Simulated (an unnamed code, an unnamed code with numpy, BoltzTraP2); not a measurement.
# Sr2TeO (invented, alpha-NaFeO2 type): band edges, effective masses and transport, part 2 of 2

Wanted: the gap, valleys, effective masses and constant-relaxation-time transport of Sr2TeO (invented, alpha-NaFeO2 type).

unnamed code; DFT PBEsol, scalar-relativistic, plane waves, PAW.

So far, gap on the ground-state mesh (eV): step 2 (a first look on a coarse mesh) 1.49; step 3 (rough relaxation) 0.883; step 4 (relaxing the structure) 0.879; step 5 (tight relaxation) 0.877.

## 8. Boltzmann transport at constant relaxation time

The bands are interpolated by star functions and summed on a fine mesh. With rigid bands and one relaxation time τ, the Seebeck coefficient is free of τ and the conductivities scale with it.

This step: DFT PBEsol, scalar-relativistic, plane waves, PAW (unnamed code with numpy post-processing).

Numbers from this step:

- hole density-of-states mass at 300 K: 1.26 m_e, all valleys
- electron density-of-states mass at 300 K: 1.09 m_e, all valleys; rough where light
- gap used: 0.8402 eV

Rigid bands, constant relaxation time; rows that the mesh does not resolve are left out; y agrees with x. Transport, by row, the first 40 of 48 rows:

| T (K) | doping (cm^-3, + holes) | mu - E_VBM (eV) | S x (uV/K) | S z (uV/K) | sigma/tau x (1/(Ω m s)) | sigma/tau z (1/(Ω m s)) | kappa_e/tau x (W/(m K s)) | kappa_e/tau z (W/(m K s)) | S² sigma/tau x (W/(m K² s)) | S² sigma/tau z (W/(m K² s)) | R_H, B along z (cm³/C) | Lorenz number (1e-8 V²/K²) | conductivity mass (m_e) | minority/majority carriers | mean S with tau ~ 1/DOS (uV/K) |
| --- | --- | --- | --- | --- | --- | --- | --- | --- | --- | --- | --- | --- | --- | --- | --- |
| 300 | -1.00e21 | 1.139 | -35.3 | -40.8 | 5.97e19 | 4.75e19 | 4.25e14 | 3.40e14 | 7.45e10 | 7.90e10 | -0.00496 | 2.38 | 0.507 | 2.60e-21 | -15.6 |
| 300 | -3.00e20 | 0.9817 | -70.7 | -74.4 | 2.06e19 | 1.47e19 | 1.39e14 | 1.02e14 | 1.03e11 | 8.15e10 | -0.0159 | 2.26 | 0.454 | 3.80e-18 | -42.2 |
| 300 | -1.00e20 | 0.9027 | -129.1 | -132.1 | 7.28e18 | 5.06e18 | 4.47e13 | 3.18e13 | 1.21e11 | 8.82e10 | -0.047 | 2.06 | 0.431 | 2.40e-16 | -92.3 |
| 300 | -3.00e19 | 0.8511 | -215.6 | -218.1 | 2.24e18 | 1.54e18 | 1.28e13 | 9.05e12 | 1.04e11 | 7.33e10 | -0.156 | 1.92 | 0.421 | 6.00e-15 | -171.8 |
| 300 | -1.00e19 | 0.8164 | -304.6 | -307 | 7.54e17 | 5.16e17 | 4.20e12 | 2.95e12 | 6.99e10 | 4.87e10 | -0.466 | 1.87 | 0.418 | 6.80e-14 | -258 |
| 300 | -3.00e18 | 0.7831 | -406.3 | -408.6 | 2.27e17 | 1.55e17 | 1.25e12 | 8.78e11 | 3.74e10 | 2.59e10 | -1.55 | 1.85 | 0.417 | 8.30e-13 | -358.5 |
| 300 | -1.00e18 | 0.754 | -500.3 | -502.7 | 7.57e16 | 5.18e16 | 4.16e11 | 2.92e11 | 1.89e10 | 1.31e10 | -4.66 | 1.84 | 0.416 | 7.60e-12 | -452.3 |
| 300 | -1.00e17 | 0.6942 | -698.5 | -700.8 | 7.57e15 | 5.18e15 | 4.15e10 | 2.92e10 | 3.69e9 | 2.54e9 | -46.6 | 1.84 | 0.416 | 7.70e-10 | -650.3 |
| 300 | 1.00e17 | 0.1518 | 726.1 | 705.3 | 5.37e15 | 1.34e15 | 3.13e10 | 6.03e9 | 2.83e9 | 6.64e8 | 107 | 1.89 | 0.7 | 7.70e-10 | 665.2 |
| 300 | 1.00e18 | 0.092 | 527.9 | 507.1 | 5.37e16 | 1.33e16 | 3.13e11 | 6.03e10 | 1.50e10 | 3.43e9 | 10.7 | 1.9 | 0.7 | 7.70e-12 | 467.2 |
| 300 | 3.00e18 | 0.0632 | 433.8 | 412.9 | 1.61e17 | 3.99e16 | 9.42e11 | 1.81e11 | 3.03e10 | 6.80e9 | 3.55 | 1.9 | 0.701 | 8.40e-13 | 373.2 |
| 300 | 1.00e19 | 0.0304 | 331.9 | 310.6 | 5.36e17 | 1.32e17 | 3.16e12 | 6.01e11 | 5.90e10 | 1.27e10 | 1.06 | 1.92 | 0.703 | 7.00e-14 | 272 |
| 300 | 3.00e19 | -0.0027 | 242.3 | 220.1 | 1.60e18 | 3.84e17 | 9.60e12 | 1.79e12 | 9.38e10 | 1.86e10 | 0.352 | 1.96 | 0.709 | 6.50e-15 | 183.9 |
| 300 | 1.00e20 | -0.0488 | 154.7 | 128.6 | 5.20e18 | 1.16e18 | 3.29e13 | 5.66e12 | 1.24e11 | 1.92e10 | 0.104 | 2.06 | 0.731 | 3.30e-16 | 99.4 |
| 300 | 3.00e20 | -0.1119 | 94.7 | 56.3 | 1.47e19 | 2.66e18 | 9.94e13 | 1.35e13 | 1.32e11 | 8.44e9 | 0.0344 | 2.21 | 0.791 | 9.60e-18 | 43.1 |
| 300 | 1.00e21 | -0.2226 | 50.8 | -13.9 | 4.28e19 | 3.39e18 | 2.93e14 | 2.15e13 | 1.10e11 | 6.52e8 | 0.0106 | 2.27 | 0.949 | 4.00e-20 | 32.9 |
| 600 | -1.00e21 | 1.129 | -69.1 | -78.2 | 5.81e19 | 4.68e19 | 7.75e14 | 6.39e14 | 2.78e11 | 2.86e11 | -0.005 | 2.24 | 0.518 | 3.80e-11 | -32.9 |
| 600 | -3.00e20 | 0.9641 | -129.6 | -137.8 | 1.98e19 | 1.46e19 | 2.43e14 | 1.89e14 | 3.32e11 | 2.77e11 | -0.0161 | 2.08 | 0.469 | 3.10e-9 | -85.4 |
| 600 | -1.00e20 | 0.8701 | -206.4 | -213.4 | 6.90e18 | 4.94e18 | 7.94e13 | 6.07e13 | 2.94e11 | 2.25e11 | -0.0478 | 1.95 | 0.451 | 5.70e-8 | -158.1 |
| 600 | -3.00e19 | 0.7937 | -303 | -309.5 | 2.11e18 | 1.50e18 | 2.34e13 | 1.78e13 | 1.94e11 | 1.43e11 | -0.158 | 1.89 | 0.444 | 8.30e-7 | -252.4 |
| 600 | -1.00e19 | 0.7327 | -395.5 | -401.9 | 7.07e17 | 5.00e17 | 7.78e12 | 5.90e12 | 1.11e11 | 8.08e10 | -0.475 | 1.87 | 0.442 | 8.10e-6 | -344.1 |
| 600 | -3.00e18 | 0.669 | -498.3 | -504.8 | 2.12e17 | 1.50e17 | 2.35e12 | 1.77e12 | 5.28e10 | 3.83e10 | -1.58 | 1.88 | 0.441 | 9.20e-5 | -446.7 |
| 600 | -1.00e18 | 0.6118 | -591.8 | -598.9 | 7.09e16 | 5.01e16 | 8.59e11 | 6.03e11 | 2.48e10 | 1.80e10 | -4.73 | 2.02 | 0.441 | 8.40e-4 | -540.5 |
| 600 | -1.00e17 | 0.4964 | -696.8 | -767.6 | 8.02e15 | 5.47e15 | 8.27e11 | 2.00e11 | 3.90e9 | 3.22e9 | -36.8 | 14.4 | - | 0.072 | -686 |
| 600 | 1.00e17 | 0.3607 | 650.9 | 265.9 | 5.86e15 | 1.38e15 | 1.08e12 | 5.49e11 | 2.48e9 | 97900000 | 74.7 | 34.4 | - | 0.072 | 484.1 |
| 600 | 1.00e18 | 0.2453 | 630 | 571.1 | 4.93e16 | 9.25e15 | 6.86e11 | 1.34e11 | 1.96e10 | 3.02e9 | 10.5 | 2.33 | 0.784 | 8.40e-4 | 557.3 |
| 600 | 3.00e18 | 0.1883 | 537.5 | 483.8 | 1.48e17 | 2.76e16 | 1.73e12 | 1.88e11 | 4.27e10 | 6.45e9 | 3.51 | 1.89 | 0.786 | 9.30e-5 | 466.2 |
| 600 | 1.00e19 | 0.1251 | 434.7 | 381.2 | 4.91e17 | 9.10e16 | 5.66e12 | 5.41e11 | 9.28e10 | 1.32e10 | 1.05 | 1.84 | 0.787 | 8.20e-6 | 363.8 |
| 600 | 3.00e19 | 0.0656 | 342 | 287.4 | 1.47e18 | 2.67e17 | 1.69e13 | 1.57e12 | 1.72e11 | 2.20e10 | 0.351 | 1.85 | 0.793 | 8.60e-7 | 271.7 |
| 600 | 1.00e20 | -0.0057 | 244.5 | 186.1 | 4.81e18 | 8.18e17 | 5.62e13 | 4.95e12 | 2.88e11 | 2.83e10 | 0.105 | 1.87 | 0.81 | 6.50e-8 | 176.3 |
| 600 | 3.00e20 | -0.0856 | 164.8 | 96.5 | 1.38e19 | 1.95e18 | 1.65e14 | 1.27e13 | 3.76e11 | 1.81e10 | 0.0349 | 1.93 | 0.855 | 4.60e-9 | 103.6 |
| 600 | 1.00e21 | -0.2131 | 92.3 | 4.5 | 4.19e19 | 3.04e18 | 5.18e14 | 2.81e13 | 3.57e11 | 60300000 | 0.0105 | 2.04 | 0.974 | 1.20e-10 | 61.1 |
| 900 | -1.00e21 | 1.111 | -99.2 | -111.4 | 5.57e19 | 4.58e19 | 1.02e15 | 8.87e14 | 5.49e11 | 5.68e11 | -0.00508 | 2.07 | 0.538 | 1.40e-7 | -51.9 |
| 900 | -3.00e20 | 0.9332 | -174.1 | -185.9 | 1.87e19 | 1.43e19 | 3.22e14 | 2.67e14 | 5.68e11 | 4.94e11 | -0.0164 | 1.96 | 0.49 | 4.70e-6 | -121.7 |
| 900 | -1.00e20 | 0.819 | -257.9 | -269 | 6.49e18 | 4.83e18 | 1.08e14 | 8.80e13 | 4.32e11 | 3.50e11 | -0.0488 | 1.89 | 0.475 | 6.10e-5 | -203.4 |
| 900 | -3.00e19 | 0.7149 | -356.8 | -368.1 | 1.98e18 | 1.46e18 | 3.40e13 | 2.64e13 | 2.52e11 | 1.98e11 | -0.162 | 1.94 | 0.469 | 7.80e-4 | -301.6 |
| 900 | -1.00e19 | 0.6271 | -443.7 | -459.8 | 6.70e17 | 4.91e17 | 1.64e13 | 9.47e12 | 1.32e11 | 1.04e11 | -0.474 | 2.56 | 0.465 | 0.0072 | -391.3 |
| 900 | -3.00e18 | 0.5378 | -484.2 | -546.7 | 2.24e17 | 1.59e17 | 2.04e13 | 5.01e12 | 5.26e10 | 4.75e10 | -1.27 | 8.38 | - | 0.071 | -461.1 |
| 900 | -1.00e18 | 0.4779 | -360 | -571.1 | 1.22e17 | 7.61e16 | 3.29e13 | 5.91e12 | 1.58e10 | 2.48e10 | -1.41 | 24.9 | - | 0.33 | -426.5 |
| 900 | -1.00e17 | 0.4395 | -137.5 | -532.5 | 9.78e16 | 4.97e16 | 4.02e13 | 7.86e12 | 1.85e9 | 1.41e10 | -0.169 | 40 | - | 0.89 | -301.3 |

Mean of the diagonal. Table of Seebeck coefficient by p-type doping:

| p-type doping (cm^-3) | 300 K (μV/K) | 600 K (μV/K) | 900 K (μV/K) |
| --- | --- | --- | --- |
| 1.0e17 | 719 | 523 | -218 |
| 1.0e18 | 521 | 610 | 23.2 |
| 3.0e18 | 427 | 520 | 326 |
| 1.0e19 | 325 | 417 | 435 |
| 3.0e19 | 235 | 324 | 370 |
| 1.0e20 | 146 | 225 | 272 |
| 3.0e20 | 81.9 | 142 | 183 |
| 1.0e21 | 29.2 | 63 | 93.2 |

Table of density of states by energy, zero at the valence-band maximum; read off at these points:

| energy (eV) | density of states (states/eV/cell) |
| --- | --- |
| -1.50 | 1.21 |
| -1.40 | 1.21 |
| -1.30 | 1.24 |
| -1.20 | 1.36 |
| -1.10 | 1.60 |
| -1.00 | 1.66 |
| -0.92 | 2.51 |
| -0.90 | 2.50 |
| -0.80 | 1.68 |
| -0.70 | 1.39 |
| -0.60 | 1.18 |
| -0.50 | 1.04 |
| -0.40 | 1.01 |
| -0.30 | 0.885 |
| -0.20 | 0.832 |
| -0.10 | 0.375 |
| 0.00 | 0.031 |
| 0.10 | 0 |
| 0.20 | 0 |
| 0.30 | 0 |
| 0.40 | 0 |
| 0.50 | 0 |
| 0.60 | 0 |
| 0.70 | 0 |
| 0.80 | 0 |
| 0.90 | 0.187 |
| 1.00 | 0.347 |
| 1.10 | 0.499 |
| 1.20 | 0.688 |
| 1.30 | 0.886 |
| 1.40 | 1.14 |
| 1.50 | 1.45 |
| 1.60 | 2.17 |
| 1.70 | 2.93 |
| 1.74 | 3.64 |
| 1.80 | 2.65 |
| 1.90 | 2.08 |
| 2.00 | 1.84 |
| 2.10 | 1.21 |
| 2.20 | 0.869 |
| 2.30 | 1.22 |

The hot, lightly doped rows show conduction by both carriers. Its onset is set by the gap, which a semilocal level does not get right.

Settings: bands on 18×18×18 points, 3242 star functions (5 a point), sums on 120×120×120; no shift of the gap.

The thermal density-of-states mass of electrons, 1.1 mₑ, agrees with 1.1 mₑ from the curvature and the valley count.

## 9. BoltzTraP2

BoltzTraP2 reads the same dense bands, as an independent check.

This step: DFT PBEsol, scalar-relativistic, plane waves, PAW; rigid bands, constant relaxation time (BoltzTraP2 26.3.1).

Run with:

```bash
$ btp2 -vv -n 2 interpolate -m 10 -e -0.2 -E 0.2 boltztrap.boltztrap
$ btp2 -vv -n 2 integrate interpolation.bt2 300:801:250
```

Elapsed: 16 s, on 2 threads of Intel Xeon Platinum 8488C (Sapphire Rapids), shared host; peak memory 1.8 GiB.

Resolved: 1.6 or more steps of the interpolation mesh to the thermal or Fermi wavevector, and some 400 points in the thermal shell; interpolated between the rows of .condtens and .halltens to the stated doping; y agrees with x. Transport, by row:

| T (K) | doping (cm^-3, + holes) | mu - E_VBM (eV) | S x (uV/K) | S z (uV/K) | sigma/tau x (1/(Ω m s)) | sigma/tau z (1/(Ω m s)) | kappa_e/tau x (W/(m K s)) | kappa_e/tau z (W/(m K s)) | R_H xyz, B along z (cm³/C) | resolved by the mesh |
| --- | --- | --- | --- | --- | --- | --- | --- | --- | --- | --- |
| 300 | -1.00e21 | 1.139 | -35.8 | -41.3 | 5.95e19 | 4.73e19 | 4.26e14 | 3.41e14 | -0.00498 | yes |
| 300 | -3.00e20 | 0.9818 | -70.9 | -74.8 | 2.06e19 | 1.47e19 | 1.38e14 | 1.02e14 | -0.0158 | yes |
| 300 | -1.00e20 | 0.9026 | -129.4 | -131.7 | 7.23e18 | 5.05e18 | 4.47e13 | 3.17e13 | -0.0473 | yes |
| 300 | -3.00e19 | 0.8507 | -215.1 | -217.4 | 2.22e18 | 1.54e18 | 1.29e13 | 9.08e12 | -0.157 | yes |
| 300 | -1.00e19 | 0.816 | -303.9 | -305.6 | 7.49e17 | 5.17e17 | 4.20e12 | 2.97e12 | -0.471 | yes |
| 300 | -1.00e18 | 0.7536 | -499.7 | -501 | 7.52e16 | 5.20e16 | 4.14e11 | 2.94e11 | -4.71 | yes |
| 300 | 1.00e18 | 0.0923 | 528.1 | 506.1 | 5.35e16 | 1.34e16 | 3.06e11 | 6.04e10 | 10.6 | yes |
| 300 | 1.00e19 | 0.0306 | 331.5 | 309.7 | 5.35e17 | 1.32e17 | 3.11e12 | 6.03e11 | 1.06 | yes |
| 300 | 3.00e19 | -0.0026 | 241.2 | 219.3 | 1.60e18 | 3.84e17 | 9.54e12 | 1.79e12 | 0.352 | yes |
| 300 | 1.00e20 | -0.0487 | 153.3 | 127.9 | 5.18e18 | 1.16e18 | 3.32e13 | 5.67e12 | 0.104 | yes |
| 300 | 3.00e20 | -0.1119 | 94.8 | 56.4 | 1.46e19 | 2.65e18 | 9.93e13 | 1.36e13 | 0.0343 | yes |
| 300 | 1.00e21 | -0.2226 | 50.9 | -13.9 | 4.26e19 | 3.40e18 | 2.95e14 | 2.14e13 | 0.0106 | yes |
| 550 | -1.00e21 | 1.131 | -63.9 | -72.4 | 5.84e19 | 4.70e19 | 7.24e14 | 5.93e14 | -0.005 | yes |
| 550 | -3.00e20 | 0.968 | -120.9 | -128.5 | 1.99e19 | 1.46e19 | 2.27e14 | 1.76e14 | -0.0161 | yes |
| 550 | -1.00e20 | 0.8769 | -195.9 | -201.8 | 6.95e18 | 4.96e18 | 7.39e13 | 5.61e13 | -0.0477 | yes |
| 550 | -3.00e19 | 0.8047 | -291.5 | -296.9 | 2.12e18 | 1.50e18 | 2.18e13 | 1.64e13 | -0.159 | yes |
| 550 | -1.00e19 | 0.7482 | -383.7 | -388.9 | 7.12e17 | 5.02e17 | 7.21e12 | 5.42e12 | -0.476 | yes |
| 550 | -1.00e18 | 0.637 | -580.8 | -585.9 | 7.14e16 | 5.03e16 | 7.31e11 | 5.42e11 | -4.76 | yes |
| 550 | 1.00e18 | 0.2178 | 618.4 | 569.2 | 4.98e16 | 9.83e15 | 5.51e11 | 7.03e10 | 10.5 | yes |
| 550 | 1.00e19 | 0.1074 | 421.4 | 372.6 | 4.97e17 | 9.71e16 | 5.31e12 | 5.61e11 | 1.05 | yes |
| 550 | 3.00e19 | 0.0524 | 329 | 279 | 1.48e18 | 2.84e17 | 1.60e13 | 1.65e12 | 0.35 | yes |
| 550 | 1.00e20 | -0.0145 | 232.7 | 178.6 | 4.85e18 | 8.69e17 | 5.31e13 | 5.18e12 | 0.105 | yes |
| 550 | 3.00e20 | -0.091 | 155.5 | 90.6 | 1.39e19 | 2.05e18 | 1.56e14 | 1.31e13 | 0.0349 | yes |
| 550 | 1.00e21 | -0.2153 | 86.1 | 0.7 | 4.20e19 | 3.11e18 | 4.83e14 | 2.76e13 | 0.0105 | yes |
| 800 | -1.00e21 | 1.118 | -89.9 | -100.9 | 5.66e19 | 4.62e19 | 9.51e14 | 8.11e14 | -0.00505 | yes |
| 800 | -3.00e20 | 0.9449 | -160.6 | -171.2 | 1.91e19 | 1.44e19 | 2.99e14 | 2.43e14 | -0.0163 | yes |
| 800 | -1.00e20 | 0.8378 | -242.7 | -252.3 | 6.62e18 | 4.87e18 | 9.91e13 | 7.95e13 | -0.0485 | yes |
| 800 | -3.00e19 | 0.7429 | -341.4 | -350.7 | 2.02e18 | 1.47e18 | 2.98e13 | 2.36e13 | -0.161 | yes |
| 800 | -1.00e19 | 0.6638 | -433.3 | -443.4 | 6.77e17 | 4.92e17 | 1.09e13 | 7.99e12 | -0.481 | yes |
| 800 | -1.00e18 | 0.5111 | -523.1 | -610.5 | 8.11e16 | 5.58e16 | 1.00e13 | 2.20e12 | -3.35 | yes |
| 800 | 1.00e18 | 0.3547 | 469.2 | 2.3 | 6.00e16 | 1.37e16 | 1.28e13 | 5.50e12 | 6.38 | yes |
| 800 | 1.00e19 | 0.2025 | 473.6 | 394.4 | 4.66e17 | 7.13e16 | 8.38e12 | 1.47e12 | 1.05 | yes |
| 800 | 3.00e19 | 0.1247 | 382.7 | 311.5 | 1.39e18 | 2.08e17 | 2.09e13 | 1.67e12 | 0.351 | yes |
| 800 | 1.00e20 | 0.0345 | 283.1 | 210 | 4.58e18 | 6.43e17 | 6.79e13 | 4.35e12 | 0.105 | yes |
| 800 | 3.00e20 | -0.0605 | 197.8 | 117.7 | 1.33e19 | 1.58e18 | 2.00e14 | 1.15e13 | 0.035 | yes |
| 800 | 1.00e21 | -0.2025 | 115.4 | 20.4 | 4.11e19 | 2.75e18 | 6.45e14 | 2.88e13 | 0.0104 | yes |

Where its mesh resolves the carriers it lies within 2 µV/K of the own sums, in the mean over directions.

## 10. What came out

| Item | Value |
| --- | --- |
| gap | 0.840 eV, indirect |
| valence-band maximum | Γ |
| conduction-band minimum | F |
| electron masses (mₑ) | 0.231, 0.387, 1.48 |
| electron valleys | 3 |
| hole masses along [100], from the top branch down (mₑ) | 0.807, 0.161 |
| hole masses along [001], from the top branch down (mₑ) | 1.62, 1.62 |
| Seebeck coefficient at 300 K, n-type 1e19 cm⁻³ (x, y, z) | -305, -305, -307 µV/K |
| Seebeck coefficient at 300 K, p-type 1e19 cm⁻³ (x, y, z) | 332, 332, 311 µV/K |

Sr2TeO (invented, alpha-NaFeO2 type) has an indirect gap of 0.84 eV at this level, from Γ to F, with conductivity masses of 0.40 mₑ (from the curvature) for electrons and 0.7 mₑ (thermal average) for holes. The conduction valley is strongly anisotropic: its heaviest mass is 6.4 times its lightest. A second conduction valley lies only 0.195 eV higher and fills at high doping or temperature. The valence top is 2-fold degenerate, so holes have several branches whose masses depend on direction. At 1e20 cm⁻³ and 300 K the power factor over τ is larger for electrons, by a factor of 1.2; equal relaxation times are assumed, which favours heavy bands. At low doping and high temperature, carriers excited across this gap cut the Seebeck coefficient and raise the Lorenz number. BoltzTraP2 and the finer own interpolation differ by 1 µV/K in the median over 12 shared points, 1 at most. Between 1e17 and 1e18 cm⁻³ the Seebeck coefficient of holes falls by 198 µV/K, the (k/e) ln 10 = 198 µV/K a decade of a non-degenerate gas. Semilocal functionals usually give gaps that are too small, and light masses that are too light along with them. Spin–orbit coupling is left out, which can shift and split bands of the heavier elements. The structure was built on a prototype and is not known to exist; its stability against other structures was not tested. Heavy hole masses rest on level differences of a few meV, which the changing plane-wave count disturbs at this cutoff; they can be off by a quarter.

[Launcher and loader lines and one remark on files are left out of these logs.]

[Logs are printed without paths, hosts, clocks, repeated set-up lines and the standing remarks that a program may print on its own settings, such as how far it seeks lower states.]

[Hosts, paths, dates, database ids (printed as entryN), source tags and the programs' standing remarks are cut or masked in the printed files.]
